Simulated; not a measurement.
**Stretching the linear Cs chain**

Wanted: energy, moment and open channels of the linear Cs chain from 12 % compression to 30 % stretch.

Program: an electronic-structure code. Level of theory: DFT PBE, plane waves, PAW; relaxation of a chain's period, in the first sound run; inputs show where later runs differ. Results are calculated unless marked as measured.

## 1. The structure

The cell holds 1 atom: 1 Cs. Cell: a = 12.000 Å, b = 12.000 Å, c = 4.538 Å, α = 90.0°, β = 90.0°, γ = 90.0°. Vacuum lies along a and b. The structure's axis is c.

## 2. The relaxed wire

Band widths follow the bond lengths, so the chain is relaxed first. The atoms and the third cell vector are free; the box across stays fixed as vacuum. Moments are seeded so that a magnetic state can form if it lies lower. A Fermi-Dirac smearing is set since the result may be a metal. The pressure printed is a third of the stress's trace over the whole box, vacuum included; only the stress along the axis is relaxed.

File input.yaml:

```yaml
crystal:
  lattice:
    - [12.0, 0.0, 0.0]
    - [0.0, 12.0, 0.0]
    - [0.0, 0.0, 4.5384]
  atoms:
    - { symbol: Cs, position: [0.5, 0.5, 0.0], spin: 0.5 }
magnetization:
  spin_polarized: true
kpoints:
  mp_grid: { grid: [1, 1, 18] }
scf:
  occupations: { method: fermi_dirac, width: 0.05 }
hamiltonian:
  xc: pbe
relax:
  cell: { fix: [a, b, alpha, beta, gamma] }
  max_steps: 60
```

The run is started by

```sh
dft run input.yaml --threads 4 --pin off --max-ram 16384MiB --backend cpu --events-out ev --progress --plain --runs-dir out
```

Numbers of over 12 decimals in the logs are rounded to 6 here.

The program printed:

```text
Engine: dft, x86_64-unknown-linux-gnu
Pseudopotentials: kind: paw
Pseudopotential: Cs, paw, valence charge 9, recommended cutoff 420 eV (normal), Cs.paw
Functional definition: PBE
  parameter kappa = 0.804
  parameter beta = 0.066725
  exchange = pbe_x(kappa = kappa, mu = beta*pi^2/3)
  correlation = pbe_c(beta = beta)
Crystal: 1 atoms, lattice volume = 653.530 Å³
Basis set: ecut = 420 eV, 12847 PW (Γ), exchange–correlation on 162×162×64 points (8 copies of the dense FFT grid, shifted against one another)
Bands: 9, of which v1, the nominal top of the filled ones, is band 5 counted from 1 (4 counted from 0)
Symmetry: 16 space group operations
Space group: P4/mmm (ITA 123), of the structure as read, at distance tolerance 8.7e-5 Å
Magnetic group: BNS 123.339 (UNI 999), of the structure as read, at distance tolerance 8.7e-5 Å
k-points: 10 of 18
Non-local potential: Cs, projectors of the file, l = 0: 3, l = 1: 2, l = 2: 2, l = 3: 2
PAW form: soft (Blöchl's): semilocal exchange-correlation on the pseudo side does not see the compensation charge
PAW one-centre angular grid: Cs, 194 points (default); XC on 64 Gauss nodes
Initial density: superposition of atomic densities (neutral atoms: chi_scale 0, normalization atom)
Starting moments: Σ|m| = 0.5 μB on 1 of 1 site
Initial wavefunctions: pseudopotential atomic-orbital guess
Functional: x = pbe(κ = 0.804, μ = 0.219515), c = pbe(β = 0.066725)
iter 1 solved again at ethr=3.14e-4 eV; its pass at ethr=3.10e-3 eV (dr2=2.82e-2 eV) is discarded
SCF iter   1: F=—  HF=-5670.327139 eV  |F-HF|=—  |Δ(HF+E_count)|=         —  Δρ=2.84e-3 (↑2.84e-3 ↓2.14e-3)  dr2=4.40e-2  dr2_m=3.49e-2  M=0.019 μB ∫|m|=0.024 μB  β_m=0.30  ethr=3.14e-4  ⟨swp⟩=1.0  Hψ=2082  notcnv=0
eigensolver tolerance schedule calibrated: the retry pair's looser diagonalisation under-reported the residual by θ = 0.36 (0.36/decade); ethr = c·dr2/N_el runs at the constant in force after the calibration composes with the one it found (an armed cap, an earlier calibration), c = 7.7e-3
preconditioner: auto → Resta (q_TF=auto, 1.336 Å⁻¹)  ε∞=1.6  [insulator: Δε(μ)=0.203 eV  Ē_g=1.825 eV  σ=0.050 eV  W_gap=0.77  n_scr=20 (ndim 8)  ℏωp=1.5 eV  f_vac=0.626  D(μ)=0.59/eV (n_scr^D=0)  ε∞_Penn≈1.6  vacuum switching on, ρ_ref=2.4e-4 e/Å³]
spin=Collinear: Resta preconditioning applied to the charge; magnetization (m = ρ↑ − ρ↓) channel mixes plain (no charge-response kernel on spin).
SCF iter   2: F=—  HF=-5670.349763 eV  |F-HF|=—  |Δ(HF+E_count)|=   2.26e-2  Δρ=1.97e-3 (↑1.97e-3 ↓1.56e-3)  dr2=2.20e-2  dr2_m=1.75e-2  M=0.014 μB ∫|m|=0.018 μB  β_m=0.30  ethr=3.77e-5  ⟨swp⟩=3.3  Hψ=438  notcnv=0
SCF iter   3: F=—  HF=-5670.362838 eV  |F-HF|=—  |Δ(HF+E_count)|=   1.31e-2  Δρ=1.30e-3 (↑1.14e-3 ↓1.30e-3)  dr2=1.18e-3  dr2_m=8.78e-3  M=0.010 μB ∫|m|=0.013 μB  β_m=0.30  ethr=1.89e-5  ⟨swp⟩=3.7  Hψ=445  notcnv=0
SCF iter   4: F=—  HF=-5670.367436 eV  |F-HF|=—  |Δ(HF+E_count)|=   4.60e-3  Δρ=8.86e-4 (↑8.34e-4 ↓8.86e-4)  dr2=1.29e-4  dr2_m=4.41e-3  M=0.007 μB ∫|m|=0.009 μB  β_m=0.30  ethr=1.02e-6  ⟨swp⟩=2.3  Hψ=278  notcnv=0
SCF iter   5: F=—  HF=-5670.369688 eV  |F-HF|=—  |Δ(HF+E_count)|=   2.25e-3  Δρ=6.10e-4 (↑6.10e-4 ↓6.08e-4)  dr2=1.33e-5  dr2_m=2.22e-3  M=0.005 μB ∫|m|=0.007 μB  β_m=0.30  ethr=1.10e-7  ⟨swp⟩=3.0  Hψ=317  notcnv=0
SCF iter   6: F=—  HF=-5670.370778 eV  |F-HF|=—  |Δ(HF+E_count)|=   1.09e-3  Δρ=4.32e-4 (↑4.32e-4 ↓4.32e-4)  dr2=1.30e-6  dr2_m=1.12e-3  M=0.004 μB ∫|m|=0.005 μB  β_m=0.30  ethr=1.14e-8  ⟨swp⟩=3.5  Hψ=334  notcnv=0
Mixer restart at iter 6: flushing history
spin-set hold released at iteration 6 (site moments contracting): the magnetisation degrees of freedom join the quasi-Newton model from the next iteration; the mixer history was flushed
SCF iter   7: F=—  HF=-5670.371314 eV  |F-HF|=—  |Δ(HF+E_count)|=   5.36e-4  Δρ=3.07e-4 (↑3.07e-4 ↓3.07e-4)  dr2=6.93e-7  dr2_m=5.63e-4  M=0.003 μB ∫|m|=0.004 μB  β_m=0.65  ethr=1.12e-9  ⟨swp⟩=3.0  Hψ=345  notcnv=0
SCF iter   8: F=—  HF=-5670.371860 eV  |F-HF|=—  |Δ(HF+E_count)|=   5.46e-4  Δρ=4.07e-6 (↑4.07e-6 ↓3.73e-6)  dr2=1.14e-8  dr2_m=9.05e-8  M=0.000 μB ∫|m|=0.001 μB  β_m=0.82  ethr=5.94e-10  ⟨swp⟩=4.5  Hψ=436  notcnv=0
SCF iter   9: F=—  HF=-5670.371963 eV  |F-HF|=—  |Δ(HF+E_count)|=   1.02e-4  Δρ=1.85e-6 (↑1.85e-6 ↓1.31e-6)  dr2=3.43e-8  dr2_m=1.46e-8  M=0.000 μB ∫|m|=0.000 μB  β_m=0.91  ethr=9.81e-12  ⟨swp⟩=5.1  Hψ=556  notcnv=0
SCF iter  10: F=—  HF=-5670.371963 eV  |F-HF|=—  |Δ(HF+E_count)|=   2.37e-7  Δρ=7.77e-7 (↑6.83e-7 ↓7.77e-7)  dr2=1.72e-9  dr2_m=3.10e-9  M=0.000 μB ∫|m|=0.000 μB  β_m=0.96  ethr=9.81e-12  ⟨swp⟩=4.2  Hψ=499  notcnv=0
SCF iter  11: F=—  HF=-5670.371963 eV  |F-HF|=—  |Δ(HF+E_count)|=   5.98e-8  Δρ=2.64e-7 (↑2.25e-7 ↓2.64e-7)  dr2=1.21e-10  dr2_m=3.37e-10  M=0.000 μB ∫|m|=0.000 μB  β_m=0.98  ethr=1.48e-12  ⟨swp⟩=3.8  Hψ=449  notcnv=0
SCF iter  12: F=—  HF=-5670.371963 eV  |F-HF|=—  |Δ(HF+E_count)|=   7.10e-9  Δρ=7.25e-8 (↑5.97e-8 ↓7.25e-8)  dr2=8.81e-11  dr2_m=2.06e-11  M=0.000 μB ∫|m|=0.000 μB  β_m=0.99  ethr=1.00e-12  ⟨swp⟩=3.2  Hψ=408  notcnv=0
SCF iter  13: F=-5670.371963 eV  HF=-5670.371963 eV  |F-HF|=1.25e-9  |Δ(HF+E_count)|=   2.09e-9  Δρ=1.21e-8 (↑7.50e-9 ↓1.21e-8)  dr2=7.33e-12  dr2_m=4.31e-13  M=-0.000 μB ∫|m|=0.000 μB  ethr=1.00e-12  ⟨swp⟩=2.5  Hψ=363  notcnv=0
WARN: the starting moments were not kept: the SCF closed with an absolute magnetisation of 2.8e-6 μB, where they sum to 0.5 μB in size (1 site). That is at most 0.1 of that sum. Measured as dr2_m measures the in/out step, that magnetisation stands 2.6e-13 eV from none, at or under the dr2_threshold of 1.0e-7 eV: it is no larger than a step whose dr2_m would equal this threshold. The system may hold no moment; this SC [...]
SCF 1 converged in 13 iterations: F = -5670.371963 eV  dr2 = 7.33e-12
  greatest PAW one-centre occupation: 0.932 electrons in one spin orbital (limit 2), on the Cs atom at site 0 (counted from 0), in its partial waves of l = 0
relax step   1: F+E_penalty+E_count = -5670.37196301 eV  Δ(F+E_penalty+E_count) = +0.000e0 eV  max|allowed force component| = 0.000e0 eV/Å  Δτ_max = 0.0000 Å  P = +0.041 GPa  Ω = 653.530 Å³  fix = [a, b, alpha, beta, gamma]  reactions: a -0.018, b -0.018 GPa  (13 SCF iters, dr2 threshold 1.00e-7 eV, accepted)
Crystal: 1 atoms, lattice volume = 656.387 Å³
Basis set: ecut = 420 eV, 12863 PW (Γ), exchange–correlation on 162×162×64 points (8 copies of the dense FFT grid, shifted against one another)
Initial density: handed on by an earlier stage of this run
[...]
the starting moments were not kept: the SCF closed with an absolute magnetisation of 1.1e-5 μB, where they sum to 0.5 μB in size (1 site). That is at most 0.1 of that sum. Measured as dr2_m measures the in/out step, that magnetisation stands 5.2e-12 eV from none, at or under the dr2_threshold of 5.6e-8 eV: it is no larger than a step whose dr2_m would equal this threshold.
SCF 3 converged in 7 iterations: F = -5670.395018 eV  dr2 = 4.17e-12
  greatest PAW one-centre occupation: 0.931 electrons in one spin orbital (limit 2), on the Cs atom at site 0 (counted from 0), in its partial waves of l = 0
relax step   3: F+E_penalty+E_count = -5670.39501758 eV  Δ(F+E_penalty+E_count) = -2.030e-2 eV  max|allowed force component| = 0.000e0 eV/Å  Δτ_max = 0.0000 Å  P = +0.008 GPa  Ω = 688.247 Å³  energy of the carried Pulay correction = -1.055e-5 eV  fix = [a, b, alpha, beta, gamma]  reactions: a -0.017, b -0.017 GPa  (7 SCF iters, dr2 threshold 5.62e-8 eV, accepted)
[...]
relax step   4: F+E_penalty+E_count = -5670.39957047 eV  Δ(F+E_penalty+E_count) = -4.553e-3 eV  max|allowed force component| = 0.000e0 eV/Å  Δτ_max = 0.0000 Å  P = -0.007 GPa  Ω = 708.880 Å³  energy of the carried Pulay correction = -1.665e-5 eV  fix = [a, b, alpha, beta, gamma]  reactions: a -0.017, b -0.017 GPa  (7 SCF iters, dr2 threshold 8.69e-9 eV, accepted)
[...]
relax step   5: F+E_penalty+E_count = -5670.39985063 eV  Δ(F+E_penalty+E_count) = -2.802e-4 eV  max|allowed force component| = 0.000e0 eV/Å  Δτ_max = 0.0000 Å  P = -0.011 GPa  Ω = 714.939 Å³  energy of the carried Pulay correction = -1.842e-5 eV  fix = [a, b, alpha, beta, gamma]  reactions: a -0.017, b -0.017 GPa  (6 SCF iters, accepted)
Basis set: ecut = 420 eV, 13961 PW (Γ), exchange–correlation on 162×162×72 points (8 copies of the dense FFT grid, shifted against one another)
Initial wavefunctions: pseudopotential atomic-orbital guess (no wavefunctions were taken with the density)
iter 1 solved again at ethr=2.49e-5 eV; its pass at ethr=3.10e-3 eV (dr2=2.24e-3 eV) is discarded
SCF iter   1: F=—  HF=-5670.399885 eV  |F-HF|=—  |Δ(HF+E_count)|=         —  Δρ=3.55e-6 (↑3.55e-6 ↓3.55e-6)  dr2=3.82e-8  dr2_m=3.51e-12  M=-0.000 μB ∫|m|=0.000 μB  β_m=0.30  ethr=2.49e-5  ⟨swp⟩=2.7  Hψ=2216  notcnv=0
eigensolver tolerance schedule: the retry pair's looser diagonalisation over-reported the residual by 58698.83 of it (diagonalisation noise at an unbounded share of the residual, at the tolerance the schedule requests for it); recorded, not acted on — ethr = c·dr2/N_el stays at c = 1.0e-1
preconditioner: auto → Resta (q_TF=auto, 1.316 Å⁻¹)  ε∞=1.6  [insulator: Δε(μ)=0.230 eV  Ē_g=1.756 eV  σ=0.050 eV  W_gap=0.82  n_scr=22 (ndim 8)  ℏωp=1.4 eV  f_vac=0.651  D(μ)=0.75/eV (n_scr^D=0)  ε∞_Penn≈1.6  vacuum switching on, ρ_ref=2.2e-4 e/Å³]
spin=Collinear: Resta preconditioning applied to the charge; magnetization (m = ρ↑ − ρ↓) channel mixes plain (no charge-response kernel on spin).
SCF iter   2: F=—  HF=-5670.399926 eV  |F-HF|=—  |Δ(HF+E_count)|=   4.08e-5  Δρ=2.55e-6 (↑2.55e-6 ↓2.54e-6)  dr2=2.25e-8  dr2_m=2.44e-12  M=-0.000 μB ∫|m|=0.000 μB  β_m=0.59  ethr=4.24e-10  ⟨swp⟩=3.6  Hψ=372  notcnv=0
SCF iter   3: F=—  HF=-5670.399930 eV  |F-HF|=—  |Δ(HF+E_count)|=   4.23e-6  Δρ=7.39e-7 (↑7.39e-7 ↓7.37e-7)  dr2=2.21e-9  dr2_m=8.13e-13  M=-0.000 μB ∫|m|=0.000 μB  β_m=0.62  ethr=2.50e-10  ⟨swp⟩=3.7  Hψ=296  notcnv=0
SCF iter   4: F=—  HF=-5670.399930 eV  |F-HF|=—  |Δ(HF+E_count)|=   5.45e-7  Δρ=1.66e-7 (↑1.65e-7 ↓1.66e-7)  dr2=7.57e-10  dr2_m=2.20e-13  M=-0.000 μB ∫|m|=0.000 μB  β_m=0.72  ethr=2.45e-11  ⟨swp⟩=2.9  Hψ=284  notcnv=0
SCF iter   5: F=—  HF=-5670.399930 eV  |F-HF|=—  |Δ(HF+E_count)|=   4.84e-7  Δρ=7.92e-8 (↑7.83e-8 ↓7.92e-8)  dr2=1.94e-10  dr2_m=6.71e-14  M=-0.000 μB ∫|m|=0.000 μB  β_m=0.86  ethr=8.41e-12  ⟨swp⟩=2.7  Hψ=248  notcnv=0
SCF iter   6: F=—  HF=-5670.399930 eV  |F-HF|=—  |Δ(HF+E_count)|=  3.95e-10  Δρ=2.79e-8 (↑2.77e-8 ↓2.79e-8)  dr2=2.79e-11  dr2_m=9.46e-15  M=-0.000 μB ∫|m|=0.000 μB  β_m=0.91  ethr=2.16e-12  ⟨swp⟩=2.7  Hψ=282  notcnv=0
SCF iter   7: F=-5670.399930 eV  HF=-5670.399930 eV  |F-HF|=4.00e-11  |Δ(HF+E_count)|=  8.00e-11  Δρ=1.41e-8 (↑1.41e-8 ↓1.40e-8)  dr2=6.69e-12  dr2_m=1.21e-15  M=-0.000 μB ∫|m|=0.000 μB  ethr=1.00e-12  ⟨swp⟩=5.0  Hψ=558  notcnv=0
the starting moments were not kept: the SCF closed with an absolute magnetisation of 2.1e-7 μB, where they sum to 0.5 μB in size (1 site). That is at most 0.1 of that sum. Measured as dr2_m measures the in/out step, that magnetisation stands 1.3e-15 eV from none, at or under the dr2_threshold of 1.0e-11 eV: it is no larger than a step whose dr2_m would equal this threshold.
SCF 6 converged in 7 iterations: F = -5670.399930 eV  dr2 = 6.69e-12
relax step   6: F+E_penalty+E_count = -5670.39992987 eV  Δ(F+E_penalty+E_count) = -7.924e-5 eV  max|allowed force component| = 0.000e0 eV/Å  Δτ_max = 0.0000 Å  P = -0.010 GPa  Ω = 714.939 Å³  fix = [a, b, alpha, beta, gamma]  reactions: a -0.017, b -0.017 GPa  stress off target by 2.28e-3 GPa on what of the cell is left free  SCF on the basis re-selected at this cell (its energy is not comparable with the rows above)  (7 SCF iters)
basis re-selected at this cell: Δ(F+E_penalty+E_count) = -7.924e-5 eV, ΔP = +0.000 GPa vs the last step (what re-selecting the basis moved, of the pressure what is left beyond the Pulay correction that the steps carried, after the strain that the cell walked since its last selection, with what the two solves' SCF thresholds leave and, on support functions, any second-order correction that the steps lacked; it is no measure of the basis error at this ecutwfc). The dense FFT grid was sized anew with the basis: this SCF ran on 81×81×36 points, the steps before it on 81×81×32, so part of this shift can come from that change (see relax.cell in the input reference). [rest of the remark cut]
SCF converged after 7 iterations
Magnetization: -0.0000 μB (4.5000 up, 4.5000 down)
Absolute magnetization: 0.0000 μB (∫|ρ↑−ρ↓|, with the PAW one-centre terms)
Spin contamination: 0.0000 ħ² per cell (⟨S²⟩ above its minimum at these occupations)
Per-site moments (μB) at R_I (Å): [(-3.2594258147675393e-8, 2.048002)]
Free energy (F): -5670.399930 eV
Harris-Foulkes:  -5670.399930 eV  (|F-HF|=4.00e-11)
Internal energy: -5670.392888 eV  (E = F + TS)
E sigma→0 (E₀):  -5670.396409 eV
Entropy (-TS):   -0.007042 eV (-7.042 meV/atom)
Fermi energy:    -1.377722 eV
--- Per-component energies (eV) ---
  E_band       = -128.032397
  E_kinetic    = 140.192841
  E_local      = -794.152629  (includes V_loc(G=0)·N_el)
  E_nonlocal   = 30.307186
  E_hartree    = 320.115273
  E_xc         = -172.277296
  E_vxc        = -123.739611  (∫ρ·V_xc dr)
  E_paw        = -5066.792621  (= ΣΔE_a)
  E_vpaw       = -20.870775  (= ΣTr[D̂ρ^β])
  E_aug_tail   = -0.000001  (compensation charges beyond the density's cutoff)
  E_ewald      = -127.785642
  E_smearing   = -0.007042  (= −TS)
  E_closure    = -0.000000  (closes the sum)
  Σ components = -5670.399930   (vs F -5670.399930, Δ=0.00e0)
--- Forces (eV/Å), atoms counted from 1 ---
  atom   1  Cs     0.00000000     0.00000000     0.00000000
  max |Σ_I F_I| component: 3.16e-30 eV/Å
--- Stress (GPa, compression-positive) ---
       -0.016848       0.000000       0.000000
        0.000000      -0.016848       0.000000
        0.000000       0.000000       0.002285
  P = ⅓ Tr σ = -0.0105 GPa (-0.105 kbar)
--- Relaxed structure (5 steps of the walk, 5 accepted, 1 SCFs on fresh bases) ---
  F+E_penalty+E_count = -5670.39992987 eV   max|allowed force component| = 0.000e0 eV/Å   (the final SCF, on the basis selected at the relaxed cell)
  cell:  # Å, volume = 714.9388 Å³
    - [12.0, 0.0, 0.0]
    - [0.0, 12.0, 0.0]
    - [0.0, 0.0, 4.964853]
  atoms:
    - { symbol: Cs, position: [0.5, 0.5, 0.0] }
```

Elapsed: 14 s, on 4 threads of Intel Xeon Platinum 8488C (Sapphire Rapids), shared host; peak memory 0.91 GiB.

Step by step:

| step | energy less that of the first step (eV) | largest force component (eV/Å) | pressure (GPa) | volume (Å³) |
| --- | --- | --- | --- | --- |
| 1 | 0.0000 | 0.0000 | 0.04 | 653.53 |
| 2 | -0.0028 | 0.0000 | 0.04 | 656.39 |
| 3 | -0.0231 | 0.0000 | 0.01 | 688.25 |
| 4 | -0.0276 | 0.0000 | -0.01 | 708.88 |
| 5 | -0.0279 | 0.0000 | -0.01 | 714.94 |
| 6* | -0.0280 | 0.0000 | -0.01 | 714.94 |

Relaxation steps marked * repeat the geometry before them on a plane-wave basis chosen anew for their cell, so energy and pressure can jump there.

| cell as run | before | after | change |
| --- | --- | --- | --- |
| c (Å) | 4.538 | 4.965 | +9.4 % |

The relaxed structure:

```xyz
1
Lattice="12.0000 0.0000 0.0000 0.0000 12.0000 0.0000 0.0000 0.0000 4.9649" Properties=species:S:1:pos:R:3
Cs    6.0000    6.0000    0.0000
```

This step gave:

```
energy at zero smearing    : -5670.3964 eV
cell length along the wire : 4.965 Å
```

The cell's length comes to 4.965 Å with no moment.

## 3. At a set period, period over the relaxed period 0.88, k-mesh 1×1×19

This step: DFT PBE, plane waves, PAW; channels and complex bands of a perfect chain.

The period is set to 0.88 times the relaxed one: shorter bonds widen the bands.

The cell differs from the one that the last finished run ended in (c 4.965 → 4.369 Å).

input.yaml, the sections that differ from step 2:

```yaml
crystal:
  lattice:
    - [12.0, 0.0, 0.0]
    - [0.0, 12.0, 0.0]
    - [0.0, 0.0, 4.36907031]
  atoms:
    - { symbol: Cs, position: [0.5, 0.5, 0.0], spin: 0.5 }
kpoints:
  mp_grid: { grid: [1, 1, 19] }
output:
  transmission:
    e_range: [-2, 2]
    de: 0.035
    kmesh: [1, 1]
    reduced_basis: true
    leads: [[0, 0]]
  stress: true
# magnetization, scf, hamiltonian: as in step 2
# relax: removed
```

The program printed:

```text
[...]
Crystal: 1 atoms, lattice volume = 629.146 Å³
Basis set: ecut = 420 eV, 12351 PW (Γ)
Bands: 9, of which v1, the nominal top of the filled ones, is band 5 counted from 1 (4 counted from 0)
Symmetry: 16 space group operations
[...]
k-points: 10 of 19
[...]
Starting moments: Σ|m| = 0.5 μB on 1 of 1 site
[...]
SCF iter  13: F=-5670.339907 eV  HF=-5670.339907 eV  |F-HF|=8.82e-10  |Δ(HF+E_count)|=   1.75e-9  Δρ=1.64e-8 (↑1.64e-8 ↓1.51e-8)  dr2=1.49e-12  dr2_m=1.30e-12  M=-0.000 μB ∫|m|=0.000 μB  ethr=1.00e-12  ⟨swp⟩=3.2  Hψ=541  notcnv=0
SCF 1 converged in 13 iterations: F = -5670.339907 eV  dr2 = 1.49e-12
[...]
transmission: 12 of 72 steps passed
transmission: 18 of 72 steps passed
[...]
transmission: 72 of 72 steps passed
SCF converged after 13 iterations
Magnetization: -0.0000 μB (4.5000 up, 4.5000 down)
Absolute magnetization: 0.0000 μB (∫|ρ↑−ρ↓|, with the PAW one-centre terms)
[...]
Per-site moments (μB) at R_I (Å): [(2.1065216363307384e-7, 1.802242)]
Free energy (F): -5670.339907 eV
[...]
Internal energy: -5670.333041 eV  (E = F + TS)
E sigma→0 (E₀):  -5670.336474 eV
Entropy (-TS):   -0.006866 eV (-6.866 meV/atom)
Fermi energy:    -1.204815 eV
[...]
--- Stress (GPa, compression-positive) ---
       -0.018842       0.000000       0.000000
        0.000000      -0.018842       0.000000
        0.000000       0.000000       0.254619
  P = ⅓ Tr σ = 0.0723 GPa (0.723 kbar)
--- Band table (eV; the first three rows and the last of 20) ---
[...]
--- Transmission ---
  basis      : 1265 plane waves across, 6 finite elements along
  points     : 1, standing for a mesh of 1 x 1
  filling    : by the input's occupations and mesh, since the crystals that have channels conduct as metals do. If one of these is a semiconductor, that mesh has misplaced its level
  energies   : 115 from -2.000000 to 1.990000 eV about the Fermi level, 0.035000 eV apart; the leads are filled to 0.000000 eV, and channels, transmission and decay are at -0.005000 eV
  crystal 0  : Cs1, at the sites [0, 0], period 4.3691 Å: whole cells are its period
    offset         : up to 0.0000 Å between an atom of the period and one for which it stands
    filled         : 18.0 meV over the level at which it is neutral
    channels       : 1.000000e0 up, 1.000000e0 down
    conductance    : 5.3806e13 S/m² at 300 K; may be off by some 0.0 % by where its bands' edges are placed, 0.0 % from the distance to neutral
```

It took 1.7 min on 4 threads; peak memory 1.3 GiB; 5.6 min of CPU time.

Numbers from this step:

```yaml
energy_at_zero_smearing: -5670.3365 eV
channels_at_the_energy_nearest_the_fermi_level_spin_up: 1
channels_at_the_energy_nearest_the_fermi_level_spin_down: 1
conductance_of_the_lead_as_this_run_defines_it: 1.0000 G₀
band_gap: 0 eV
```

Table of open channels of the lead by energy, zero at the Fermi level:

| energy (eV) | spin up | spin down |
| --- | --- | --- |
| -0.810 | 0 | 0 |
| -0.600 | 1 | 1 |
| -0.390 | 1 | 1 |
| -0.215 | 1 | 1 |
| -0.005 | 1 | 1 |
| 0.205 | 1 | 1 |
| 0.415 | 1 | 1 |
| 0.590 | 1 | 1 |
| 0.800 | 1 | 1 |
| 1.010 | 3 | 3 |
| 1.185 | 2 | 2 |
| 1.395 | 3 | 3 |
| 1.605 | 3 | 3 |
| 1.815 | 4 | 4 |

At the computed energy nearest the Fermi level there are 1 spin-up and 1 spin-down channels, and the thermal average gives 1.000 G₀.

(Part 1 of 2 ends here.)

[Logs are printed without paths, hosts, clocks, repeated set-up lines and the standing remarks that a program may print on its own settings, such as how far it seeks lower states.]

[Hosts, paths, dates, database ids (printed as entryN), source tags and the programs' standing remarks are cut or masked in the printed files.]
